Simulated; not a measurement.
## Simulated STM of Fe monolayer on Ru(0001), started ferromagnetic: cost of one run

Plane-wave DFT, PBE, built-in PAW; Tersoff-Hamann images. The cell holds 10 atoms.

File input.yaml:

```yaml
crystal:
  lattice:
    - [5.4, 0.0, 0.0]
    - [1.35, 2.3382685902, 0.0]
    - [0.0, 0.0, 25.4305687671]
  atoms:
    - { symbol: Ru, position: [0.0, 0.0, 0.3342434091] }
    - { symbol: Ru, position: [0.5, 0.0, 0.3342434091] }
    - { symbol: Ru, position: [0.33333333, 0.66666667, 0.4183311863] }
    - { symbol: Ru, position: [0.83333333, 0.66666667, 0.4183311863] }
    - { symbol: Ru, position: [-1.5e-09, 1.5e-09, 0.5026799492] }
    - { symbol: Ru, position: [0.4999999985, 1.5e-09, 0.5026799492] }
    - { symbol: Ru, position: [0.3333333329, 0.6666666671, 0.5872619889] }
    - { symbol: Ru, position: [0.8333333329, 0.6666666671, 0.5872619889] }
    - { symbol: Fe, position: [-5.3e-09, 5.3e-09, 0.6684748031], spin: 3.0 }
    - { symbol: Fe, position: [0.4999999947, 5.3e-09, 0.6684748031], spin: 3.0 }
magnetization:
  spin_polarized: true
kpoints:
  mp_grid: { grid: [3, 6, 1] }
hamiltonian:
  xc: pbe
scf:
  occupations: { method: fermi_dirac, width: 0.05 }
  convergence: { dr2_threshold: 1.0e-09 }
  n_extra_bands: 22
efield:
  axis: 3
  dipole_correction: true
  ramp_position: 0.97
  ramp_width: 0.06
output:
  band_densities: [{ e_range: [-0.4, 0] }, { e_range: [0, 0.4] }]
  write_potential: true
  write_density: true
  volumetric_format: npy
```

Command:

```console
> dft run input.yaml --threads 4 --pin off --max-ram 6144MiB --backend cpu --events-out ev --progress --plain --runs-dir out
```

The cutoff in use is 420 eV. For reference, a run of the same kind (10 atoms, 144 k-points, 102 bands, 6,283 plane waves and two spins; 19 SCF cycles) took 10 min and 4.6 GiB on the same hardware.

In doubt: warnings of the run leave room for a lower electronic state (in some of the runs), so energies may not be the lowest and differences between runs may mislead.

What time and memory should one allow on 4 threads of Arm Neoverse V1, shared host?

A cutoff of 420 eV is a sphere of radius 10.5 Å⁻¹, so a cell of 321 Å³ holds about V·G³/6π² = 6,275 plane waves. Symmetry cuts the 3×6×1 mesh from 18 to 8 points. The run has 8 k-points, 102 bands, 6,283 plane waves and two spins. Taking the work of a cycle as k-points × spins × bands × plane waves, that is 0.056 times the reference, or 34 s at the reference's 19 cycles. The run needed as many. One copy of the wavefunctions takes 0.15 GiB at 16 bytes a coefficient, against 2.8 GiB in the reference; grids, projectors and work arrays come on top. Measured: about 33 s, with a peak of 1.3 GiB. The estimate holds within 25 %.

[Logs are printed without paths, hosts, clocks, repeated set-up lines and the standing remarks that a program may print on its own settings, such as how far it seeks lower states.]

[Hosts, paths, dates, database ids (printed as entryN), source tags and the programs' standing remarks are cut or masked in the printed files.]
